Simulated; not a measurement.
# Ho (P6_3/mmc): electron–phonon coupling and resistivity, part 3 of 4

Wanted: the electron–phonon coupling λ, α²F(ω) and the phonon-limited resistivity of Ho (P6_3/mmc), on meshes from cheap to dear.

DFT PBE, scalar-relativistic, plane waves, norm-conserving pseudopotentials, 4f of the trivalent lanthanide in the core.

So far, coupling constant λ: step 5 (coupling and resistivity: q 2×2×2, k 6×6×4, scattering 8×8×8) 0.637. Also log mean phonon energy ħω_log (meV): step 5 8.82. The relaxed cell has a = 3.592, c = 5.561 Å (conventional setting).

## Step 6: Resistivity: q 3×3×2, k 9×9×4, scattering 12×12×8

The next rung changes the q mesh, which sets the reach of the force constants and couplings; the k mesh of the density and its response; the scattering mesh, which samples the Fermi surface; the phonon self-energy between the q points, now taken in.

Contents of input.yaml:

```yaml
crystal:
  lattice:
    - [3.5924489717, 0.0, 0.0]
    - [-1.7962244859, 3.1111520713, 0.0]
    - [0.0, 0.0, 5.5614993775]
  atoms:
    - { symbol: Ho, position: [0.3333333333, 0.6666666667, 0.25] }
    - { symbol: Ho, position: [0.6666666667, 0.3333333333, 0.75] }
kpoints:
  mp_grid: { grid: [9, 9, 4] }
hamiltonian:
  xc: pbe
  pseudopotentials:
    kind: nc
    paw: { Ho: "pseudopotentials/pbe/nc/lanthanide_3plus/Ho.nc.paw" }
scf:
  occupations: { method: methfessel_paxton, width: 0.2 }
output:
  eigenvalues: true
phonons:
  method: dfpt
  qmesh: [3, 3, 2]
  temperatures: { t_max: 1000, t_step: 50 }
  qpath:
    path:
      - [[0.0, 0.0, 0.0], [0.5, 0.0, 0.0], [0.33333333, 0.33333333, 0.0], [0.0, 0.0, 0.0], [0.0, 0.0, 0.5], [0.5, 0.0, 0.5], [0.33333333, 0.33333333, 0.5], [0.0, 0.0, 0.5]]
      - [[0.5, 0.0, 0.5], [0.5, 0.0, 0.0]]
      - [[0.33333333, 0.33333333, 0.5], [0.33333333, 0.33333333, 0.0]]
    npoints: 10
  electrical_resistivity:
    mesh: [12, 12, 8]
    temperatures: [20.0, 50.0, 80.0, 100.0, 150.0, 200.0, 273.0, 300.0, 400.0, 500.0, 600.0, 800.0]
  superconductivity: { mesh: [12, 12, 8] }
```

Command:

```bash
> dft run input.yaml --threads 4 --pin off --max-ram 10240MiB --backend cpu --events-out ev --progress --plain --runs-dir out
```

Numbers of over 12 decimals in the logs are rounded to 6 here.

Log:

```text
[...]
Crystal: 2 atoms, lattice volume = 62.159 Å³
Basis set: ecut = 680.284656 eV, 2489 PW (Γ), exchange–correlation on 64×64×96 points (8 copies of the dense FFT grid, shifted against one another)
Bands: 15, of which v1, the nominal top of the filled ones, is band 11 counted from 1 (10 counted from 0)
Symmetry: 24 space group operations
k-points: 36 of 324
[...]
gaps at the Fermi level over the full bandwidth under μ* = 0.1, 0.761 K: 0.343 to 0.633 meV
[...]
converged in the mesh: between neighbouring meshes, the two finest first, λ moves by 0.03 % and the anisotropic transition temperature over the full bandwidth at μ* = 0.13 by 1.54 %; converged means that the two finest part by at most 2.00 % and 5.00 %
  vibrations of 18 cells: unjudged by the run; compare a larger repeat
[...]
[key lines of the parts left out:]
SCF converged after 8 iterations
Free energy (F): -2402.766508 eV
Fermi energy:    10.242332 eV
```

The job ended after 2.9 min (4 threads of Arm Neoverse V2, shared host; peak memory 2.2 GiB; 11 min of CPU time).

Numbers from this step:

| Quantity | Value |
| --- | --- |
| zero point energy | 0.02927 eV/cell |
| highest frequency, solved or plainly interpolated | 117.5 cm⁻¹ |
| Debye temperature (second moment) | 151 K |
| resistivity at 300 K | 53.68 μΩ cm, mean of the axes |
| coupling constant λ | 0.664 |
| density of states at the Fermi level | 1.671 states/eV a spin and cell |
| log mean phonon energy ħω_log | 8.368 meV |
| transport coupling constant λ_tr | 0.7336, 0.7336, 0.7488 (xx, yy, zz) |
| Drude plasma energy | 3.727, 3.727, 4.93 eV (xx, yy, zz) |
| resistivity times mean free path | 13.38, 13.38, 7.187 × 10⁻¹⁶ Ω m² (xx, yy, zz) |
| second-moment phonon energy ħω₂ | 9.024 meV |
| coupling λ by branch | 0.165, 0.142, 0.115, 0.095, 0.0822, 0.0641 (branches by rank of frequency) |

The Eliashberg function α²F by phonon energy; read off at these points:

```
phonon energy (meV)      α²F   α²F tr
               1.00   4.6e-5        0
               1.50   2.9e-4   1.0e-4
               2.00  0.00127   3.8e-4
               2.50  0.00335  0.00127
               3.00  0.00610  0.00289
               3.50  0.00977  0.00570
               4.00   0.0161   0.0108
               4.50   0.0257   0.0182
               5.00   0.0407   0.0302
               5.50   0.0638   0.0500
               6.00    0.268    0.282
               6.31    0.531    0.637
               6.42    0.526    0.637
               6.50    0.520    0.631
               7.00    0.499    0.582
               7.50    0.394    0.472
               8.00    0.333    0.383
               8.50    0.281    0.261
               9.00    0.373    0.391
               9.32    0.428    0.483
               9.50    0.404    0.464
              10.00    0.376    0.419
              10.50    0.328    0.359
              11.00    0.289    0.325
              11.33    0.360    0.420
              11.50    0.286    0.323
              12.00    0.639    0.766
              12.50    0.450    0.530
              13.00    0.171    0.192
              13.50   0.0682   0.0710
              14.00   0.0306   0.0279
```

Some states were left unconverged by the eigensolver. By its own test the run is not converged in the mesh. λ = 0.664 and 53.7 μΩ cm at 300 K, against 0.637 and 50.9 in the run with q 2×2×2, k 6×6×4, scattering 8×8×8 (+4.2 % and +5.6 %). The run's own test puts 43 % between its two finest meshes on the component of the resistivity at 300 K that moves most, more than that change.

## Step 7: Electron–phonon run: q 3×3×2, k 9×9×6, scattering 18×18×8

The next rung changes the k mesh of the density and its response; the scattering mesh, which samples the Fermi surface.

input.yaml: that of step 6 with these lines changed.

```diff
@@ -9,3 +9,3 @@
 kpoints:
-  mp_grid: { grid: [9, 9, 4] }
+  mp_grid: { grid: [9, 9, 6] }
 hamiltonian:
@@ -30,4 +30,4 @@
   electrical_resistivity:
-    mesh: [12, 12, 8]
+    mesh: [18, 18, 8]
     temperatures: [20.0, 50.0, 80.0, 100.0, 150.0, 200.0, 273.0, 300.0, 400.0, 500.0, 600.0, 800.0]
-  superconductivity: { mesh: [12, 12, 8] }
+  superconductivity: { mesh: [18, 18, 8] }
```

Log:

```text
[...]
Crystal: 2 atoms, lattice volume = 62.159 Å³
Basis set: ecut = 680.284656 eV, 2489 PW (Γ), exchange–correlation on 64×64×96 points (8 copies of the dense FFT grid, shifted against one another)
Bands: 15, of which v1, the nominal top of the filled ones, is band 11 counted from 1 (10 counted from 0)
Symmetry: 24 space group operations
k-points: 48 of 486
[...]
0.20      0.782         0.798         0.677         0.679         0.785         0.788          0.786
[...]
not converged in the mesh (λ, the transition temperature): between neighbouring meshes, the two finest first, λ moves by 8.40 % and the anisotropic transition temperature over the full bandwidth at μ* = 0.13 by 27.81 %; converged means that the two finest part by at most 2.00 % and 5.00 %
  vibrations of 18 cells: unjudged by the run; compare a larger repeat
[...]
[key lines of the parts left out:]
SCF converged after 8 iterations
Free energy (F): -2402.762727 eV
Fermi energy:    10.234977 eV
```

The job ended after 3.6 min (4 threads; peak memory 2.2 GiB; 14 min of CPU time).

Numbers from this step:

* zero point energy: 0.02878 eV/cell
* highest frequency, solved or plainly interpolated: 115.9 cm⁻¹
* Debye temperature (second moment): 149 K
* resistivity at 300 K: 54.84 μΩ cm, mean of the axes
* coupling constant λ: 0.6502
* density of states at the Fermi level: 1.643 states/eV a spin and cell
* log mean phonon energy ħω_log: 8.399 meV
* transport coupling constant λ_tr: 0.7209, 0.7209, 0.7394 (xx, yy, zz)
* Drude plasma energy: 3.641, 3.641, 4.934 eV (xx, yy, zz)
* resistivity times mean free path: 13.78, 13.78, 7.178 × 10⁻¹⁶ Ω m² (xx, yy, zz)
* second-moment phonon energy ħω₂: 9.065 meV
* coupling λ by branch: 0.162, 0.14, 0.113, 0.092, 0.0803, 0.0626 (branches by rank of frequency)

By its own test the run is not converged in the mesh. λ = 0.650 and 54.8 μΩ cm at 300 K, against 0.664 and 53.7 in the run with q 3×3×2, k 9×9×4, scattering 12×12×8 (-2.1 % and +2.2 %). The run's own test puts 11 % between its two finest meshes on the component of the resistivity at 300 K that moves most, more than that change. By the run's own test λ moves by 8 % between its two finest scattering meshes.

## Step 8: Coupling and resistivity: q 3×3×3, k 12×12×6, scattering 18×18×12

The next rung changes the q mesh, which sets the reach of the force constants and couplings; the k mesh of the density and its response; the scattering mesh, which samples the Fermi surface.

input.yaml: that of step 7 with these lines changed.

```diff
@@ -9,3 +9,3 @@
 kpoints:
-  mp_grid: { grid: [9, 9, 6] }
+  mp_grid: { grid: [12, 12, 6] }
 hamiltonian:
@@ -21,3 +21,3 @@
   method: dfpt
-  qmesh: [3, 3, 2]
+  qmesh: [3, 3, 3]
   temperatures: { t_max: 1000, t_step: 50 }
@@ -30,4 +30,4 @@
   electrical_resistivity:
-    mesh: [18, 18, 8]
+    mesh: [18, 18, 12]
     temperatures: [20.0, 50.0, 80.0, 100.0, 150.0, 200.0, 273.0, 300.0, 400.0, 500.0, 600.0, 800.0]
-  superconductivity: { mesh: [18, 18, 8] }
+  superconductivity: { mesh: [18, 18, 12] }
```

Log:

```text
[...]
Crystal: 2 atoms, lattice volume = 62.159 Å³
Basis set: ecut = 680.284656 eV, 2489 PW (Γ), exchange–correlation on 64×64×96 points (8 copies of the dense FFT grid, shifted against one another)
Bands: 15, of which v1, the nominal top of the filled ones, is band 11 counted from 1 (10 counted from 0)
Symmetry: 24 space group operations
k-points: 76 of 864
[...]
0.13      2.291         2.355         2.156         2.157         2.296         2.296          2.296
      0.14      2.059         2.115         1.915         1.916         2.052         2.052          2.052
      0.16      1.629         1.670         1.480         1.480         1.609         1.609          1.609
      0.20      0.921         0.941         0.799         0.800         0.908         0.909          0.909
[...]
vibrations of 27 cells: unjudged by the run; compare a larger repeat
[...]
[key lines of the parts left out:]
SCF converged after 8 iterations
Free energy (F): -2402.761954 eV
Fermi energy:    10.223472 eV
```

Wall time 6.7 min (4 threads); peak memory 3.2 GiB.

Numbers from this step:

* zero point energy: 0.02867 eV/cell
* highest frequency, solved or plainly interpolated: 115.4 cm⁻¹
* Debye temperature (second moment): 148 K
* resistivity at 300 K: 54.54 μΩ cm, mean of the axes
* coupling constant λ: 0.6713
* density of states at the Fermi level: 1.7 states/eV a spin and cell
* log mean phonon energy ħω_log: 8.393 meV
* transport coupling constant λ_tr: 0.7462, 0.7462, 0.7381 (xx, yy, zz)
* Drude plasma energy: 3.612, 3.612, 5.36 eV (xx, yy, zz)
* resistivity times mean free path: 14.05, 14.05, 6.267 × 10⁻¹⁶ Ω m² (xx, yy, zz)
* second-moment phonon energy ħω₂: 9.081 meV
* coupling λ by branch: 0.17, 0.142, 0.116, 0.0968, 0.0839, 0.0627 (branches by rank of frequency)

Solved on the 3×3×3 mesh alone; all other wavevectors are interpolated. The phonon branches at the labelled points (cm⁻¹):

```
    point  branch 1  branch 2  branch 3  branch 4  branch 5  branch 6
        Γ         0         0         0        66        66       115
  halfway        44        45        68        83        87       114
        M        59        63        96        98        98       107
  halfway        68        68        88        97       100       103
        K        81        81        83        83        94       105
  halfway        49        57        67        89        89       113
        Γ         0         0         0        66        66       115
  halfway        25        25        44        62        62       107
        A        48        48        48        48        83        83
  halfway        61        61        63        63        91        91
        L        60        60        72        72       106       106
  halfway        51        51        83        83       103       103
        H        45        45        93        93        98        98
  halfway        56        56        72        72        93        93
        A        48        48        48        48        83        83
jump to L        60        60        72        72       106       106
  halfway        59        62        82        87       102       107
        M        59        63        96        98        98       107
jump to H        45        45        93        93        98        98
  halfway        60        60        94        95        95        98
        K        81        81        83        83        94       105
```

The phonon branches as a text plot (rows in cm⁻¹):

```
    113 |******          *******
    108 |      ***              *                       *****
    103 |         *******                *****          ***    **
     99 |      *****   **        *      *     *****        ****
     94 |    ***** ******              *      **   *       ******
     89 |    **   * * *  *        *   *         *   *     *    *
     84 |     *    ***    *        ***       *   *   ***  *     *
     79 |   **      ****   *                *     *      *      *
     75 |  *        * * *  *      *        *            *
     70 | *        *   *    **          ***        *    **     *
     65 |*      ***     **   ***      **            *   **  *
     60 |      ***        *     **    *****          *  * ***
     55 |   * **         *       *   *     *      *****  *    *
     50 |    *           *        ***       **   *    **
     46 |  *              **    * *           ***            *
     41 |                 *
     36 |   *              **    *
     31 | **               *
     26 |  *                *   *
     22 | *                 *
     17 |*                   * *
     12 |*                   * *
      7 |
      2 |                     *
         Γ      M    K        Γ   A       L    H       A|L M|H  K
```

By its own test the run is not converged in the mesh. λ = 0.671 and 54.5 μΩ cm at 300 K, against 0.650 and 54.8 in the run with q 3×3×2, k 9×9×6, scattering 18×18×8 (+3.2 % and -0.5 %).

## Step 9: All levels side by side

Times are for 4 threads of Arm Neoverse V2, shared host. The runs compared:

```
no.                                      run  resistivity at 300 K (μΩ cm, mean of the axes)  coupling constant λ  log mean phonon energy ħω_log (meV)     time  memory (GiB)
  1       q 2×2×2, k 6×6×4, scattering 8×8×8                                           50.85               0.6372                                8.823     39 s          0.97
  2     q 3×3×2, k 9×9×4, scattering 12×12×8                                           53.68                0.664                                8.368  2.9 min           2.2
  3     q 3×3×2, k 9×9×6, scattering 18×18×8                                           54.84               0.6502                                8.399  3.6 min           2.2
  4  q 3×3×3, k 12×12×6, scattering 18×18×12                                           54.54               0.6713                                8.393  6.7 min           3.2
```

(Part 3 of 4 ends here.)

[Logs are printed without paths, hosts, clocks, repeated set-up lines and the standing remarks that a program may print on its own settings, such as how far it seeks lower states.]

[Hosts, paths, dates, database ids (printed as entryN), source tags and the programs' standing remarks are cut or masked in the printed files.]
